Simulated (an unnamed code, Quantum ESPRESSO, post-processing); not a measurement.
# 1T-ZnF2, 1 layer: capacitance across a vacuum gap, part 3 of 4

How does the Fermi level of 1T-ZnF2, 1 layer move as charge is added against a counter-electrode?

Quantum ESPRESSO 7.5; plane-wave DFT, PBE, GBRV ultrasoft pseudopotentials; geometry by the unnamed code with PAW datasets.

So far. Step 3 (SCF with pw.x: charge -0.0155 e): Gauss's law asks for a slope of 180.95 q/A = -0.321 eV/Å in the gap; the run gives -0.322. Step 4 (SCF with pw.x: charge -0.0077 e): The electrode's potential over the Fermi level goes from 2.388 to 3.502 eV, the far face's from 4.587 to 4.598 eV.

### Step 5. SCF with pw.x

File q2.in:

```
&control
  prefix = 'q2'
  outdir = './out'
  pseudo_dir = './pseudo'
  calculation = 'scf'
  tprnfor = .true.
/
&system
  ibrav = 0
  nat = 3
  ntyp = 2
  ecutwfc = 40
  ecutrho = 200
  occupations = 'smearing'
  smearing = 'fd'
  degauss = 0.004
  assume_isolated = 'esm'
  esm_bc = 'bc3'
  tot_charge = 0.0
/
&electrons
  conv_thr = 1e-08
  mixing_beta = 0.4
  electron_maxstep = 120
  mixing_mode = 'local-TF'
  startingpot = 'file'
/
ATOMIC_SPECIES
  F   18.9984  f_pbe_v1.4.uspp.F.UPF
  Zn  65.3800  zn_pbe_v1.uspp.F.UPF
CELL_PARAMETERS angstrom
  3.17607745798974 -0.00000000000000 0.00000000000000
  -1.58803872899487 2.75056376300622 -0.00000000000000
  0.00000000000000 0.00000000000000 18.07486515440000
ATOMIC_POSITIONS crystal
  F   0.666666666667 0.333333333333 0.001185456744
  Zn  -0.000000000000 -0.000000000000 0.055325314735
  F   0.333333333333 0.666666666667 0.109465437905
K_POINTS automatic
  42 42 1 0 0 0
```

Launch:

```bash
$ cp -r out/q1.save out/q2.save
$ OMP_NUM_THREADS=1 mpirun -n 4 pw.x -nk 4 -in q2.in > q2.out
```

Output:

```text
[banner, memory and clock lines left out]
Program PWSCF v.7.5 starts
[...]
Message from routine setup:
[...]
number of electrons       =        34.00
     number of Kohn-Sham states=           21
     kinetic-energy cutoff     =      40.0000  Ry
     charge density cutoff     =     200.0000  Ry
[...]
number of k points=   169  Fermi-Dirac smearing, width (Ry)=  0.0040
[...]
Dense  grid:    50979 G-vectors     FFT dimensions: (  27,  27, 160)
[...]
The initial density is read from file :
[...]
negative rho (up, down):  5.691E-04 0.000E+00
     Starting wfcs are   21 randomized atomic wfcs
[...]
negative rho (up, down):  5.081E-04 0.000E+00
[...]
estimated scf accuracy    <       0.00023960 Ry
[...]
negative rho (up, down):  4.059E-04 0.000E+00
[...]
estimated scf accuracy    <       0.00012680 Ry
[...]
negative rho (up, down):  3.437E-04 0.000E+00
[...]
estimated scf accuracy    <       0.00004212 Ry
[...]
negative rho (up, down):  3.664E-04 0.000E+00
[...]
estimated scf accuracy    <       0.00000918 Ry
[...]
negative rho (up, down):  3.971E-04 0.000E+00
[...]
estimated scf accuracy    <       0.00000403 Ry
[...]
negative rho (up, down):  4.532E-04 0.000E+00
[...]
estimated scf accuracy    <       0.00000082 Ry
[...]
negative rho (up, down):  4.896E-04 0.000E+00
[...]
estimated scf accuracy    <       0.00000057 Ry
[...]
negative rho (up, down):  5.324E-04 0.000E+00
[...]
estimated scf accuracy    <       0.00000012 Ry
[...]
negative rho (up, down):  5.494E-04 0.000E+00
[...]
estimated scf accuracy    <       0.00000054 Ry
[...]
negative rho (up, down):  5.686E-04 0.000E+00
[...]
estimated scf accuracy    <       0.00000030 Ry
[...]
negative rho (up, down):  5.772E-04 0.000E+00
[...]
estimated scf accuracy    <       0.00000002 Ry
[...]
negative rho (up, down):  5.763E-04 0.000E+00
[...]
estimated scf accuracy    <       0.00000011 Ry
[...]
negative rho (up, down):  5.805E-04 0.000E+00
[...]
the Fermi energy is    -5.8681 ev
!    total energy              =    -558.96086151 Ry
     estimated scf accuracy    <          2.5E-09 Ry
     smearing contrib. (-TS)   =      -0.00000000 Ry
     internal energy E=F+TS    =    -558.96086151 Ry
[...]
one-electron contribution =  -13822.77719565 Ry
     hartree contribution      =    6909.18452301 Ry
     xc contribution           =     -61.02749841 Ry
     ewald contribution        =    6415.65930954 Ry
     convergence has been achieved in  13 iterations
[...]
Total force =     0.000731     Total SCF correction =     0.000478
[...]
```

Numbers from this step:

```
Fermi energy                                                   : -5.868 eV
vacuum line at the lower end of the cell, over the Fermi level : 5.869 eV
slope of the potential above                                   : 6.55e-5 eV/Å
vacuum line at the upper end of the cell, over the Fermi level : 5.868 eV
```

The run needed 13 iterations to bring the estimated error under 1e-08 Ry.

The electrode's potential over the Fermi level goes from 3.502 to 5.868 eV, the far face's from 4.598 to 5.869 eV. The neutral sheet has a gap, in which the smearing places the Fermi level.

### Step 6. Ground state: charge 0.0077 e

q3.in is the input of step 5 with these lines changed:

```diff
@@ -1,3 +1,3 @@
 &control
-  prefix = 'q2'
+  prefix = 'q3'
   outdir = './out'
@@ -18,3 +18,3 @@
   esm_bc = 'bc3'
-  tot_charge = 0.0
+  tot_charge = 0.0077
 /
```

Launch:

```bash
$ cp -r out/q2.save out/q3.save
$ OMP_NUM_THREADS=1 mpirun -n 4 pw.x -nk 4 -in q3.in > q3.out
```

Output:

```text
[banner, memory and clock lines left out]
Program PWSCF v.7.5 starts
[...]
Message from routine setup:
[...]
number of electrons       =        33.99
     number of Kohn-Sham states=           21
     kinetic-energy cutoff     =      40.0000  Ry
     charge density cutoff     =     200.0000  Ry
[...]
number of k points=   169  Fermi-Dirac smearing, width (Ry)=  0.0040
[...]
Dense  grid:    50979 G-vectors     FFT dimensions: (  27,  27, 160)
[...]
The initial density is read from file :
[...]
negative rho (up, down):  5.804E-04 0.000E+00
     Starting wfcs are   21 randomized atomic wfcs
[...]
negative rho (up, down):  5.269E-04 0.000E+00
[...]
estimated scf accuracy    <       0.00019798 Ry
[...]
negative rho (up, down):  4.422E-04 0.000E+00
[...]
estimated scf accuracy    <       0.00010938 Ry
[...]
negative rho (up, down):  3.798E-04 0.000E+00
[...]
estimated scf accuracy    <       0.00003853 Ry
[...]
negative rho (up, down):  4.087E-04 0.000E+00
[...]
estimated scf accuracy    <       0.00001126 Ry
[...]
negative rho (up, down):  4.285E-04 0.000E+00
[...]
estimated scf accuracy    <       0.00000555 Ry
[...]
negative rho (up, down):  4.668E-04 0.000E+00
[...]
estimated scf accuracy    <       0.00000179 Ry
[...]
negative rho (up, down):  4.846E-04 0.000E+00
[...]
estimated scf accuracy    <       0.00000030 Ry
[...]
negative rho (up, down):  5.238E-04 0.000E+00
[...]
estimated scf accuracy    <       0.00000015 Ry
[...]
negative rho (up, down):  5.472E-04 0.000E+00
[...]
estimated scf accuracy    <       0.00000010 Ry
[...]
negative rho (up, down):  5.710E-04 0.000E+00
[...]
estimated scf accuracy    <       0.00000003 Ry
[...]
negative rho (up, down):  5.769E-04 0.000E+00
[...]
estimated scf accuracy    <       0.00000004 Ry
[...]
negative rho (up, down):  5.806E-04 0.000E+00
[...]
estimated scf accuracy    <       0.00000001 Ry
[...]
negative rho (up, down):  5.832E-04 0.000E+00
[...]
the Fermi energy is    -9.9573 ev
!    total energy              =    -558.95556247 Ry
     estimated scf accuracy    <          1.9E-09 Ry
     smearing contrib. (-TS)   =      -0.00018738 Ry
     internal energy E=F+TS    =    -558.95537510 Ry
[...]
one-electron contribution =  -13820.06179346 Ry
     hartree contribution      =    6906.46663963 Ry
     xc contribution           =     -61.01953080 Ry
     ewald contribution        =    6415.65930954 Ry
     convergence has been achieved in  13 iterations
[...]
Total force =     0.002767     Total SCF correction =     0.000196
[...]
```

This step gave:

```
Fermi energy                                                   : -9.957 eV
vacuum line at the lower end of the cell, over the Fermi level : 8.859 eV
slope of the potential above                                   : 0.1599 eV/Å
vacuum line at the upper end of the cell, over the Fermi level : 9.958 eV
```

The electrode's potential over the Fermi level goes from 5.868 to 9.958 eV, the far face's from 5.869 to 8.859 eV. The neutral sheet has a gap, in which the smearing places the Fermi level.

### Step 7. Ground state: charge 0.0155 e

q4.in is the input of step 6 with these lines changed:

```diff
@@ -1,3 +1,3 @@
 &control
-  prefix = 'q3'
+  prefix = 'q4'
   outdir = './out'
@@ -18,3 +18,3 @@
   esm_bc = 'bc3'
-  tot_charge = 0.0077
+  tot_charge = 0.0155
 /
```

Launch:

```bash
$ cp -r out/q3.save out/q4.save
$ OMP_NUM_THREADS=1 mpirun -n 4 pw.x -nk 4 -in q4.in > q4.out
```

Output:

```text
[banner, memory and clock lines left out]
Program PWSCF v.7.5 starts
[...]
Message from routine setup:
[...]
number of electrons       =        33.98
     number of Kohn-Sham states=           21
     kinetic-energy cutoff     =      40.0000  Ry
     charge density cutoff     =     200.0000  Ry
[...]
number of k points=   169  Fermi-Dirac smearing, width (Ry)=  0.0040
[...]
Dense  grid:    50979 G-vectors     FFT dimensions: (  27,  27, 160)
[...]
The initial density is read from file :
[...]
negative rho (up, down):  5.830E-04 0.000E+00
     Starting wfcs are   21 randomized atomic wfcs
[...]
negative rho (up, down):  5.348E-04 0.000E+00
[...]
estimated scf accuracy    <       0.00021589 Ry
[...]
negative rho (up, down):  4.551E-04 0.000E+00
[...]
estimated scf accuracy    <       0.00011624 Ry
[...]
negative rho (up, down):  3.892E-04 0.000E+00
[...]
estimated scf accuracy    <       0.00003854 Ry
[...]
negative rho (up, down):  4.178E-04 0.000E+00
[...]
estimated scf accuracy    <       0.00000975 Ry
[...]
negative rho (up, down):  4.441E-04 0.000E+00
[...]
estimated scf accuracy    <       0.00000357 Ry
[...]
negative rho (up, down):  4.707E-04 0.000E+00
[...]
estimated scf accuracy    <       0.00000147 Ry
[...]
negative rho (up, down):  4.991E-04 0.000E+00
[...]
estimated scf accuracy    <       0.00000017 Ry
[...]
negative rho (up, down):  5.414E-04 0.000E+00
[...]
estimated scf accuracy    <       0.00000016 Ry
[...]
negative rho (up, down):  5.589E-04 0.000E+00
[...]
estimated scf accuracy    <       0.00000032 Ry
[...]
negative rho (up, down):  5.724E-04 0.000E+00
[...]
estimated scf accuracy    <       0.00000007 Ry
[...]
negative rho (up, down):  5.765E-04 0.000E+00
[...]
estimated scf accuracy    <       0.00000004 Ry
[...]
negative rho (up, down):  5.857E-04 0.000E+00
[...]
the Fermi energy is   -11.0922 ev
!    total energy              =    -558.94952642 Ry
     estimated scf accuracy    <          8.0E-09 Ry
     smearing contrib. (-TS)   =      -0.00033441 Ry
     internal energy E=F+TS    =    -558.94919201 Ry
[...]
one-electron contribution =  -13817.31082298 Ry
     hartree contribution      =    6903.71381854 Ry
     xc contribution           =     -61.01149710 Ry
     ewald contribution        =    6415.65930954 Ry
     convergence has been achieved in  12 iterations
[...]
Total force =     0.005358     Total SCF correction =     0.000890
[...]
```

Read from the output:

```
Fermi energy                                                   : -11.09 eV
vacuum line at the lower end of the cell, over the Fermi level : 8.881 eV
slope of the potential above                                   : 0.3218 eV/Å
vacuum line at the upper end of the cell, over the Fermi level : 11.09 eV
```

The electrode's potential over the Fermi level goes from 9.958 to 11.093 eV, the far face's from 8.859 to 8.881 eV.

### Step 8. SCF with pw.x: charge 0.0309 e

q5.in is the input of step 7 with these lines changed:

```diff
@@ -1,3 +1,3 @@
 &control
-  prefix = 'q4'
+  prefix = 'q5'
   outdir = './out'
@@ -18,3 +18,3 @@
   esm_bc = 'bc3'
-  tot_charge = 0.0155
+  tot_charge = 0.0309
 /
```

Launch:

```bash
$ cp -r out/q4.save out/q5.save
$ OMP_NUM_THREADS=1 mpirun -n 4 pw.x -nk 4 -in q5.in > q5.out
```

Output:

```text
[banner, memory and clock lines left out]
Program PWSCF v.7.5 starts
[...]
Message from routine setup:
[...]
number of electrons       =        33.97
     number of Kohn-Sham states=           21
     kinetic-energy cutoff     =      40.0000  Ry
     charge density cutoff     =     200.0000  Ry
[...]
number of k points=   169  Fermi-Dirac smearing, width (Ry)=  0.0040
[...]
Dense  grid:    50979 G-vectors     FFT dimensions: (  27,  27, 160)
[...]
The initial density is read from file :
[...]
negative rho (up, down):  5.854E-04 0.000E+00
     Starting wfcs are   21 randomized atomic wfcs
[...]
negative rho (up, down):  5.060E-04 0.000E+00
[...]
estimated scf accuracy    <       0.00090467 Ry
[...]
negative rho (up, down):  4.186E-04 0.000E+00
[...]
estimated scf accuracy    <       0.00045798 Ry
[...]
negative rho (up, down):  3.964E-04 0.000E+00
[...]
estimated scf accuracy    <       0.00015884 Ry
[...]
negative rho (up, down):  3.952E-04 0.000E+00
[...]
estimated scf accuracy    <       0.00005151 Ry
[...]
negative rho (up, down):  3.833E-04 0.000E+00
[...]
estimated scf accuracy    <       0.00001203 Ry
[...]
negative rho (up, down):  3.994E-04 0.000E+00
[...]
estimated scf accuracy    <       0.00000476 Ry
[...]
negative rho (up, down):  4.324E-04 0.000E+00
[...]
estimated scf accuracy    <       0.00000105 Ry
[...]
negative rho (up, down):  4.673E-04 0.000E+00
[...]
estimated scf accuracy    <       0.00000064 Ry
[...]
negative rho (up, down):  5.271E-04 0.000E+00
[...]
estimated scf accuracy    <       0.00000025 Ry
[...]
negative rho (up, down):  5.506E-04 0.000E+00
[...]
estimated scf accuracy    <       0.00000013 Ry
[...]
negative rho (up, down):  5.711E-04 0.000E+00
[...]
estimated scf accuracy    <       0.00000012 Ry
[...]
negative rho (up, down):  5.776E-04 0.000E+00
[...]
estimated scf accuracy    <       0.00000001 Ry
[...]
negative rho (up, down):  5.786E-04 0.000E+00
[...]
estimated scf accuracy    <       0.00000001 Ry
[...]
negative rho (up, down):  5.904E-04 0.000E+00
[...]
the Fermi energy is   -13.2952 ev
!    total energy              =    -558.93572027 Ry
     estimated scf accuracy    <          7.4E-09 Ry
     smearing contrib. (-TS)   =      -0.00058391 Ry
     internal energy E=F+TS    =    -558.93513636 Ry
[...]
one-electron contribution =  -13811.88514741 Ry
     hartree contribution      =    6898.28638756 Ry
     xc contribution           =     -60.99568605 Ry
     ewald contribution        =    6415.65930954 Ry
     convergence has been achieved in  14 iterations
[...]
Total force =     0.011182     Total SCF correction =     0.000166
[...]
```

Read from the output:

```
Fermi energy                                                   : -13.30 eV
vacuum line at the lower end of the cell, over the Fermi level : 8.892 eV
slope of the potential above                                   : 0.6414 eV/Å
vacuum line at the upper end of the cell, over the Fermi level : 13.30 eV
```

The electrode's potential over the Fermi level goes from 11.093 to 13.296 eV, the far face's from 8.881 to 8.892 eV.

Gauss's law asks for a slope of 180.95 q/A = 0.640 eV/Å in the gap; the run gives 0.641.

Each curve counts from the Fermi level of its own run.

The runs together. Table of potential energy by z:

| z (Å) | potential at -0.0155 e (eV) | potential at -0.0077 e (eV) | potential at 0 e (eV) | potential at 0.0077 e (eV) | potential at 0.0155 e (eV) | potential at 0.0309 e (eV) |
| --- | --- | --- | --- | --- | --- | --- |
| -9 | 4.59 | 4.60 | 5.87 | 8.86 | 8.88 | 8.89 |
| -8 | 4.59 | 4.60 | 5.87 | 8.86 | 8.88 | 8.89 |
| -7 | 4.59 | 4.60 | 5.87 | 8.86 | 8.88 | 8.89 |
| -6 | 4.59 | 4.60 | 5.87 | 8.86 | 8.88 | 8.89 |
| -5 | 4.59 | 4.60 | 5.87 | 8.86 | 8.88 | 8.89 |
| -4 | 4.59 | 4.60 | 5.87 | 8.86 | 8.88 | 8.89 |
| -3 | 4.59 | 4.60 | 5.87 | 8.86 | 8.88 | 8.89 |
| -2 | 4.58 | 4.59 | 5.86 | 8.85 | 8.87 | 8.88 |
| -1 | 4.17 | 4.18 | 5.46 | 8.45 | 8.47 | 8.48 |
| 0 | -7.29 | -7.27 | -5.99 | -3.00 | -2.98 | -2.97 |
| 1 | -11.0 | -11.0 | -9.66 | -6.66 | -6.62 | -6.59 |
| 2 | -7.28 | -7.21 | -5.88 | -2.84 | -2.77 | -2.67 |
| 3 | 3.88 | 4.04 | 5.46 | 8.59 | 8.76 | 9.06 |
| 4 | 3.99 | 4.29 | 5.86 | 9.14 | 9.47 | 10.1 |
| 5 | 3.68 | 4.15 | 5.87 | 9.31 | 9.80 | 10.7 |
| 6 | 3.36 | 3.99 | 5.87 | 9.47 | 10.1 | 11.3 |
| 7 | 3.04 | 3.83 | 5.87 | 9.63 | 10.4 | 12.0 |
| 8 | 2.72 | 3.67 | 5.87 | 9.79 | 10.8 | 12.6 |

### Step 9. Potential against charge, and the capacitance

Table of electrode's potential less the Fermi level by charge of the slab:

| charge of the slab (1e13 e/cm²) | electrode's potential less the Fermi level (eV) |
| --- | --- |
| -1.77 | 2.39 |
| -0.88 | 3.50 |
| 0.00 | 5.87 |
| 0.88 | 9.96 |
| 1.77 | 11.1 |
| 3.54 | 13.3 |

Slopes between neighbouring charges; a slope that includes zero charge spans the gap. The differential capacitance by charge of the slab:

| charge of the slab (1e13 e/cm²) | differential capacitance (μF/cm²) |
| --- | --- |
| -1.33 | 1.28 |
| -0.44 | 0.597 |
| 0.44 | 0.345 |
| 1.33 | 1.26 |
| 2.66 | 1.28 |

(Continued in part 4 of 4.)

[Logs are printed without paths, hosts, clocks, repeated set-up lines and the standing remarks that a program may print on its own settings, such as how far it seeks lower states.]

[Hosts, paths, dates, database ids (printed as entryN), source tags and the programs' standing remarks are cut or masked in the printed files.]

[Maps of the electrostatic potential energy from the unnamed code leave out the sawtooth potential of an applied field or a dipole correction, so their vacuum need not be flat; planar profiles and work functions include it.]
